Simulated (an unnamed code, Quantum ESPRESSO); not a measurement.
# The valence band of La2AlCo2C as photoemission sees it, part 2 of 5

Wanted: projected DOS of La2AlCo2C, weighted into photoemission and X-ray emission spectra, at several levels of theory. Spin–orbit coupling is left out of the bands throughout.

The unnamed code and Quantum ESPRESSO 7.5; DFT, LDA, plane-wave PAW, default files, scalar-relativistic (the session's first sound run).

So far: The starting structure; Self-consistent run, DOS and bands.

## (2) Self-consistent run, DOS and bands (continued)

Valence density in the bc plane of the conventional cell at fractional x = 0.000, with atoms of La and Co and Al and C within 0.2 Å of it. It is the smooth field of the valence electrons, not physical close to the nuclei.

Ten steps, logarithmic in the rise over the least value, from '0' (0 e/Å³) to '9' (38 e/Å³), each cell a mean:
```
33248862114896323
22124431012443112
10001110000111001
00000000000000000
00000011211000000
00000023332100000
00000123333200000
00000133333200000
00000123333100000
00000012222000000
00000000110000000
00000000000000000
00000000000000000
00000001211000000
00000023332100000
00000123333200000
00000133333200000
00000123333100000
00000012222100000
00000001110000000
00000000000000000
11112210001221111
32236641113664222
33259972115997333
```
Columns run along b (6.1 Å), rows up along c (9.1 Å), edges of the conventional cell, whose origin can differ from the input's. Atoms in or near the plane, at fractional coordinates: La at (0.50, 0.31), La at (0.50, 0.69), Co at (0.71, 0.00), Co at (0.29, 0.00), Al at (0.00, 0.50), C at (0.00, 0.00).

ELF in the bc plane of the conventional cell at fractional x = 0.000, with atoms of La and Co and Al and C within 0.2 Å of it. It is the smooth field of the valence electrons, not physical close to the nuclei.

Ten even steps from '_' (0.06) to '@' (0.93), each cell a mean:
```
--##==::##%%++..::..::##%%++::##++
####==..----::..--::..----::::**##
**++==::::....::--::....::::--++**
::------::::............::------::
__....::....::++**++--....::::..__
____..____::**%%####%%++..__..____
......____==%%**::==%%##::__......
------..__++%%++__::####::__::----
++++==::__--####****%%++....==++++
--++++==....==##%%%%**::..--++++==
__::++++--....::==--::..::==++--__
..__==++==..__________..::++++..__
____==++--..____....____::==++::__
..--++==::..::++****--....--++==::
++++++--..::**%%%%%%##==..::==++++
++====::__==%%**::==%%**....--==++
::::::____++%%++__::####::__..::::
__....____==%%##==**%%**..__....__
____....__..++######**--........__
....::::::....::----::....::::::..
====----::::....::......::::--====
##**==..::::..::--::....::..::**##
**##==::++++--..--::::++++--::##**
..##==--%%@@**..::..--%%@@**::##==
```
Columns run along b (6.1 Å), rows up along c (9.1 Å), edges of the conventional cell, whose origin can differ from the input's. Atoms in or near the plane, at fractional coordinates: La at (0.50, 0.31), La at (0.50, 0.69), Co at (0.71, 0.00), Co at (0.29, 0.00), Al at (0.00, 0.50), C at (0.00, 0.00).

Electrostatic potential energy in the bc plane of the conventional cell at fractional x = 0.000, with atoms of La and Co and Al and C within 0.2 Å of it. With pseudopotentials it is smooth inside the atoms' cores, unlike the true potential.

Ten even steps from '_' (-45 eV) to '@' (14 eV), each cell a mean:
```
__==##--____..**@@%%==____..****..
**%%@@##==--**%%@@@@##==--++%%@@##
@@@@@@@@%%%%@@@@@@@@@@%%%%@@@@@@@@
@@@@@@@@@@@@@@@@@@@@@@@@@@@@@@@@@@
@@@@@@@@@@@@%%##****##@@@@@@@@@@@@
@@@@@@@@@@%%**--::::==##@@@@@@@@@@
@@@@@@@@@@##==..==--::**%%@@@@@@@@
@@@@@@@@@@##--::##==..++%%@@@@@@@@
@@@@@@@@@@%%++::::..--##@@@@@@@@@@
##%%@@@@@@@@##++====**%%@@@@@@%%##
##**%%@@@@@@@@%%%%%%%%@@@@@@%%##**
%%####@@@@@@@@@@@@@@@@@@@@@@%%**%%
%%**##@@@@@@@@@@%%%%@@@@@@@@%%**##
**##%%@@@@@@%%##**##%%@@@@@@@@##**
%%%%@@@@@@%%**--::::++##@@@@@@@@%%
@@@@@@@@@@##==..==::::**%%@@@@@@@@
@@@@@@@@@@##--::##==..++%%@@@@@@@@
@@@@@@@@@@%%==..::::--**%%@@@@@@@@
@@@@@@@@@@%%##++--==**%%@@@@@@@@@@
@@@@@@@@@@@@@@%%##%%%%@@@@@@@@@@@@
@@@@@@@@@@@@@@@@@@@@@@@@@@@@@@@@@@
%%@@@@%%####%%@@@@@@%%####%%@@@@@@
--**%%++::..--%%@@@@++::..--##%%==
__::##--____..**@@%%--______++++__
```
Columns run along b (6.1 Å; values clipped at the 3rd and 97th percentile), rows up along c (9.1 Å), edges of the conventional cell, whose origin can differ from the input's. Atoms in or near the plane, at fractional coordinates: La at (0.50, 0.31), La at (0.50, 0.69), Co at (0.71, 0.00), Co at (0.29, 0.00), Al at (0.00, 0.50), C at (0.00, 0.00).

Recipe: projected DOS times atomic cross section and asymmetry factor (unpolarised light, 90° from the beam), occupied states only, Fermi edge at 300 K, a Lorentzian width of 0.2 eV growing by 0.05 eV per eV of binding energy, and a resolution of 0.3 eV. Curves are cut 10 eV under the photon energy, above any shell that the free atom's threshold puts out of reach, or at the lower edge of the window: 11.2 eV at 21.2 eV, 18.4 eV at 40.8 eV, 18.4 eV at 150 eV, 18.4 eV at 1486.7 eV and 18.4 eV at 5950 eV. A star in tables and legends marks shells that hold the states left over by the projection (0.7 % of the filled ones), a stand-in for orbitals that the files don't project on. Matrix elements of the solid and inelastic losses aren't modelled, nor non-dipole terms, which matter above 3 keV.

Share of each shell in the spectrum's area (%), by photon energy:

```tsv
shell	21.2 eV	40.8 eV	150 eV	1486.7 eV	5950 eV
La 5p	0.0	23.2	4.3	60.2	87.7
La 5d	42.1	7.3	0.4	8.9	4.2
La 4f	0.4	1.4	3.0	1.1	0.1
Co 4s	0.2	0.3	0.3	1.5	2.1
Co 3d	26.0	53.8	87.9	24.2	2.6
C 2s	2.8	3.0	1.8	1.5	0.7
C 2p	27.1	9.4	1.0	0.1	0.0
```

The starting moments died away, so the state found is non-magnetic. At the Fermi level the DOS is 3.71 states/eV a cell, and on the broadened curves Co 3d holds 38 % of the total there.

## (3) Antiparallel moments

The spectrum can hang on the magnetic order, so an antiparallel start is tried.

Input file input.yaml:

```yaml
crystal:
  lattice:
    - [-2.09205, 3.05805, 4.5455]
    - [2.09205, -3.05805, 4.5455]
    - [2.09205, 3.05805, -4.5455]
  atoms:
    - { symbol: La, position: [0.81077, 0.31077, 0.5] }
    - { symbol: La, position: [0.18923, 0.68923, 0.5] }
    - { symbol: Co, position: [0.70668, 0.0, 0.70668], spin: 2.0 }
    - { symbol: Co, position: [0.29332, 0.0, 0.29332], spin: -2.0 }
    - { symbol: Al, position: [0.5, 0.5, 0.0] }
    - { symbol: C, position: [0.0, 0.0, 0.0] }
magnetization:
  spin_polarized: true
kpoints:
  mp_grid: { grid: [10, 10, 10] }
  band_path:
    path:
      - [[0.0, 0.0, 0.0], [0.5, 0.5, -0.5], [0.302957, 0.697043, -0.302957]]
      - [[-0.302957, 0.302957, 0.302957], [0.0, 0.0, 0.0], [0.363153, -0.363153, 0.363153]]
      - [[0.636847, 0.363153, -0.363153], [0.5, 0.5, -0.5]]
      - [[0.0, 0.0, 0.0], [0.0, 0.5, 0.0], [0.25, 0.25, 0.25], [0.5, 0.0, 0.0], [0.0, 0.0, 0.0]]
    npoints: 10
scf:
  occupations: { method: fermi_dirac, width: 0.05 }
  n_extra_bands: 16
hamiltonian:
  xc: lda
  pseudopotentials: { kind: paw }
output:
  forces: true
  stress: true
  dos:
    projected: true
    de: 0.05
    e_range: [-30, 12]
    nscf_kmesh: { grid: [16, 16, 16] }
  fatbands: true
```

Launch:

```bash
$ dft run input.yaml --threads 4 --pin off --max-ram 8192MiB --backend cpu --events-out ev --progress --plain --runs-dir out
```

Numbers of over 12 decimals in the logs are rounded to 6 here.

The log of the run:

```text
[...]
Crystal: 6 atoms, lattice volume = 116.321 Å³
Basis set: ecut = 420 eV, 2263 PW (Γ)
Bands: 48, of which v1, the nominal top of the filled ones, is band 32 counted from 1 (31 counted from 0)
Symmetry: 4 space group operations
[...]
k-points: 171 of 1000 (time reversal used)
[...]
Starting moments: Σ|m| = 4 μB on 2 of 6 sites
Starting magnetic order: antiferromagnet; an inversion exchanges its spin sublattices: spin-degenerate at every k-point
[...]
SCF iter   1: F=—  HF=-23039.233285 eV  |F-HF|=—  |Δ(HF+E_count)|=         —  Δρ=1.02e-1 (↑1.02e-1 ↓1.02e-1)  dr2=1.87e1  dr2_m=4.55e0  M=-0.000 μB ∫|m|=1.942 μB  β_m=0.30  ethr=3.10e-3  ⟨swp⟩=4.7  Hψ=65908  notcnv=0  defer=4
[...]
SCF iter  16: F=-23035.713485 eV  HF=-23035.713485 eV  |F-HF|=6.55e-9  |Δ(HF+E_count)|=  1.75e-10  Δρ=1.31e-6 (↑1.31e-6 ↓1.13e-6)  dr2=6.75e-9  dr2_m=8.69e-12  M=0.000 μB ∫|m|=0.000 μB  ethr=2.31e-11  ⟨swp⟩=9.0  Hψ=67784  notcnv=0
SCF 1 converged in 16 iterations: F = -23035.713485 eV  dr2 = 6.75e-9
[...]
NSCF: frozen V_eff on 94 k-points
[...]
SCF converged after 16 iterations
Magnetization: 0.0000 μB (31.5000 up, 31.5000 down)
Absolute magnetization: 0.0000 μB (∫|ρ↑−ρ↓|, with the PAW one-centre terms)
[...]
Per-site moments (μB) at R_I (Å): [(-3.7105279221701582e-9, 1.117264), (-3.710527865962889e-9, 1.117264), (-2.528129673187466e-6, 0.740014), (2.563966004849952e-6, 0.740014), (2.1401178514977366e-9, 1.008270), (7.245567781475838e-9, 0.740014)]
Free energy (F): -23035.713485 eV
[...]
Internal energy: -23035.679534 eV  (E = F + TS)
E sigma→0 (E₀):  -23035.696510 eV
Entropy (-TS):   -0.033950 eV (-5.658 meV/atom)
Fermi energy:    11.769128 eV
[...]
--- Forces (eV/Å), atoms counted from 1 ---
  atom   1  La     0.00000000    -0.00000889     0.01085773
  atom   2  La     0.00000000    -0.00000889    -0.01085773
  atom   3  Co     0.00000000     0.58469078     0.00000000
  atom   4  Co     0.00000000    -0.58472625     0.00000000
  atom   5  Al     0.00000000     0.00002096     0.00000000
  atom   6  C      0.00000000     0.00003165     0.00000000
  max |Σ_I F_I| component: 6.46e-7 eV/Å
--- Stress (GPa, compression-positive) ---
       -6.593314       0.000000       0.000000
        0.000000      -9.784459       0.000000
        0.000000       0.000000      -6.786821
  P = ⅓ Tr σ = -7.7215 GPa (-77.215 kbar)
--- Band table (eV; the first three rows and the last of 342) ---
  k-point 0 ↑: bands = [... 28 lower, 10.6371, 10.6408, 10.6725, 11.2715, 11.9872, 12.5105, 13.4143, 13.5033, ... 12 higher]
  k-point 1 ↑: bands = [... 28 lower, 10.5757, 10.6398, 10.9813, 11.3644, 12.0518, 12.4023, 13.2190, 13.4801, ... 12 higher]
  k-point 2 ↑: bands = [... 28 lower, 10.6226, 10.7157, 11.3407, 11.6032, 11.9443, 12.2618, 12.6810, 13.2382, ... 12 higher]
  k-point 170 ↓: bands = [... 28 lower, 10.5458, 10.6223, 10.6696, 12.1686, 12.2370, 12.5044, 13.4234, 13.4302, ... 12 higher]
```

Wall time 5.8 min (4 threads of Arm Neoverse V2, shared host); peak memory 2.8 GiB.

This step gave:

```
symmetry operations : 4
pressure            : -7.722 GPa
```

The electronic bands at the labelled points (eV, zero at the Fermi level; # counts the bands kept):

```tsv
point	up #15	up #16	up #17	up #18	down #15	down #16	down #17	down #18
Γ	-1.09	-0.49	0.22	0.74	-1.09	-0.49	0.22	0.74
halfway	-1.06	-0.28	0.85	1.16	-1.06	-0.28	0.85	1.16
X	-1.10	0.40	0.47	0.74	-1.10	0.40	0.47	0.74
halfway	-1.09	0.17	0.37	0.50	-1.09	0.17	0.37	0.50
F2	-0.77	-0.21	0.04	0.28	-0.77	-0.21	0.04	0.28
jump to Σ0	-0.77	-0.21	0.04	0.28	-0.77	-0.21	0.04	0.28
halfway	-0.70	-0.03	0.01	0.27	-0.70	-0.03	0.01	0.27
Γ	-1.09	-0.49	0.22	0.74	-1.09	-0.49	0.22	0.74
halfway	-0.24	-0.21	0.60	0.81	-0.24	-0.21	0.60	0.81
Y0	-0.21	0.46	0.64	0.74	-0.21	0.46	0.64	0.74
jump to U0	-0.21	0.46	0.64	0.74	-0.21	0.46	0.64	0.74
halfway	-0.71	0.50	0.52	0.67	-0.71	0.50	0.52	0.67
X	-1.10	0.40	0.47	0.74	-1.10	0.40	0.47	0.74
jump to Γ	-1.09	-0.49	0.22	0.74	-1.09	-0.49	0.22	0.74
halfway	-0.89	-0.11	0.25	0.36	-0.89	-0.11	0.25	0.36
R	-0.81	-0.74	0.30	0.40	-0.81	-0.74	0.30	0.40
halfway	-1.08	-0.17	0.29	0.52	-1.08	-0.17	0.29	0.52
W	-0.63	0.50	0.59	0.70	-0.63	0.50	0.59	0.70
halfway	-0.56	0.16	0.41	0.49	-0.56	0.16	0.41	0.49
S	-0.12	0.22	0.26	0.64	-0.12	0.22	0.26	0.64
halfway	-0.60	-0.26	0.55	0.87	-0.60	-0.26	0.55	0.87
Γ	-1.09	-0.49	0.22	0.74	-1.09	-0.49	0.22	0.74
```

Of the projections kept (La s, La d, La f, Co s, Co d, Al s, Al p, C s, C p, not projected), the largest for each band there; the rest of the weight can lie on other orbitals:

```tsv
point	up #15	up #16	up #17	up #18	down #15	down #16	down #17	down #18
Γ	Co d 0.97	La d 0.39	La d 0.71	La d 0.87	Co d 0.97	La d 0.39	La d 0.71	La d 0.87
X	Co d 0.95	La d 0.27	La d 0.53	La d 0.63	Co d 0.95	La d 0.27	La d 0.53	La d 0.63
F2	Co d 0.35	Co d 0.36	La d 0.36	La d 0.75	Co d 0.35	Co d 0.36	La d 0.36	La d 0.75
Σ0	Co d 0.35	Co d 0.36	La d 0.36	La d 0.75	Co d 0.35	Co d 0.36	La d 0.36	La d 0.75
Γ	Co d 0.97	La d 0.39	La d 0.71	La d 0.87	Co d 0.97	La d 0.39	La d 0.71	La d 0.87
Y0	Co d 0.52	La d 0.46	La d 0.54	La d 0.47	Co d 0.52	La d 0.46	La d 0.54	La d 0.47
```

The DOS has structure finer than the step of the table below, so its rows give means over 1 eV, whole bins alone (the curve runs from -18.3 to 1.98 eV). Peaks (eV: height): total -16.7: 11.9, -16.0: 14.3, -15.8: 18.5, -1.4: 15.6; Co 3d -3.6: 3.09, -1.2: 13.0, 0.4: 3.50; La 5d -9.8: 1.28, -1.6: 2.00, 0.5: 4.19, 1.8: 2.13; C 2p -4.2: 2.10, -3.6: 2.99, -0.8: 0.573, 0.5: 0.907; Al 3p -2.5: 1.63, -2.3: 1.55, -0.6: 0.746, 0.6: 0.733.

* holds the states left over by the projection beside any projected weight of its own, shared among the starred shells. Table of DOS by E, zero at the Fermi level; means over each step; 7 of 13 lines; values in states/eV/cell:

```tsv
E (eV)	total	Co 3d	La 5d	C 2p	Al 3p	C 2s	Co 4s
-17	3.76	0.00919	0.0461	0.0446	0.0590	0.0652	0.0662
-16	8.24	0.0163	0.0763	0.0708	0.0468	0.0155	0.0223
-15	0	0	0	0	0	0	0
-14	0	0	0	0	0	0	0
-13	0	0	0	0	0	0	0
-12	0	0	0	0	0	0	0
-11	0	0	0	0	0	0	0
-10	2.00	0.156	0.211	1.6e-4	0.00968	1.16	0.169
-9	0	0	0	0	0	0	0
-8	0	0	0	0	0	0	0
-7	0	0	0	0	0	0	0
-6	1.42	0.0989	0.201	0.106	0.0363	0.0316	0.311
-5	0.959	0.170	0.148	0.123	0.0451	0.00750	0.0736
-4	4.15	1.43	0.496	1.51	0.122	0.00435	0.106
-3	3.36	1.50	0.379	0.624	0.441	0.0158	0.132
-2	8.47	5.46	1.25	0.229	0.796	0.0352	0.206
-1	8.98	6.45	0.978	0.346	0.434	0.0327	0.114
0	5.20	1.84	1.82	0.374	0.527	0.0162	0.0368
1	5.08	0.980	2.11	0.244	0.307	0.0143	0.0381
```

Maxima picked by a test of local sharpness, so broad peaks and shoulders can be missing; peaks within 0.45 eV of a curve's cut are left out. Valence peaks, by row:

```tsv
photon energy (eV)	binding energy (eV)	height (% of the maximum within 13 eV)	main shell	its share (%)
21.2	9.85	23.37	La 5d	51.94
21.2	5.9	10.77	La 5d	59.99
21.2	4.2	42.5	C 2p	59.8
21.2	3.6	70.55	C 2p	53.95
21.2	1.5	100	Co 3d	55.14
150	16.55	7.647	La 5p	92.47
150	16.05	9.333	La 5p	95.31
150	9.9	8.1	C 2s	50.69
150	4.15	13.31	Co 3d	88.27
150	3.6	23.83	Co 3d	89.39
150	3.1	15.84	Co 3d	92.5
150	1.35	100	Co 3d	96.26
250	16.55	12.51	La 5p	94.84
250	16.05	15.41	La 5p	96.84
250	9.9	8.664	C 2s	49.99
250	4.15	13.28	Co 3d	87.53
250	3.6	23.81	Co 3d	88.5
250	3.1	15.84	Co 3d	91.55
250	1.35	100	Co 3d	95.23
1487	16.55	185	La 5p	98.74
1487	16.05	231.3	La 5p	99.34
1487	9.9	20.8	C 2s	50.24
1487	5.95	9.025	Al 3s	30.4
1487	4.2	16.68	Co 3d	59.03
1487	3.6	28.55	Co 3d	63.75
1487	1.4	100	Co 3d	81.55
5415	16.55	1206	La 5p	99.37
5415	16.05	1512	La 5p	99.72
5415	9.9	51.69	C 2s	41.09
5415	5.95	30.9	Co 4s	33.43
5415	4.2	27.78	La 5d	32.47
5415	3.65	40.78	La 5d	44.43
5415	1.5	100	Co 3d	49.08
```

Spectra as before, but with a recipe of its own (widths, and in some runs the light), which changes peak heights and what is resolved: Gaussian 0.15 eV, Lorentzian 0.2 eV plus 0 times the binding energy, unpolarised light, analyser at 45°, Fermi edge at 77 K; some photon energies differ too.

(Part 2 of 5 ends here.)

[Logs are printed without paths, hosts, clocks, repeated set-up lines and the standing remarks that a program may print on its own settings, such as how far it seeks lower states.]

[Hosts, paths, dates, database ids (printed as entryN), source tags and the programs' standing remarks are cut or masked in the printed files.]

[Maps of the electrostatic potential energy from the unnamed code leave out the sawtooth potential of an applied field or a dipole correction, so their vacuum need not be flat; work functions include it.]

[Peak lists hold at most the 14 tallest peaks of each spectrum; further lines can be left out.]
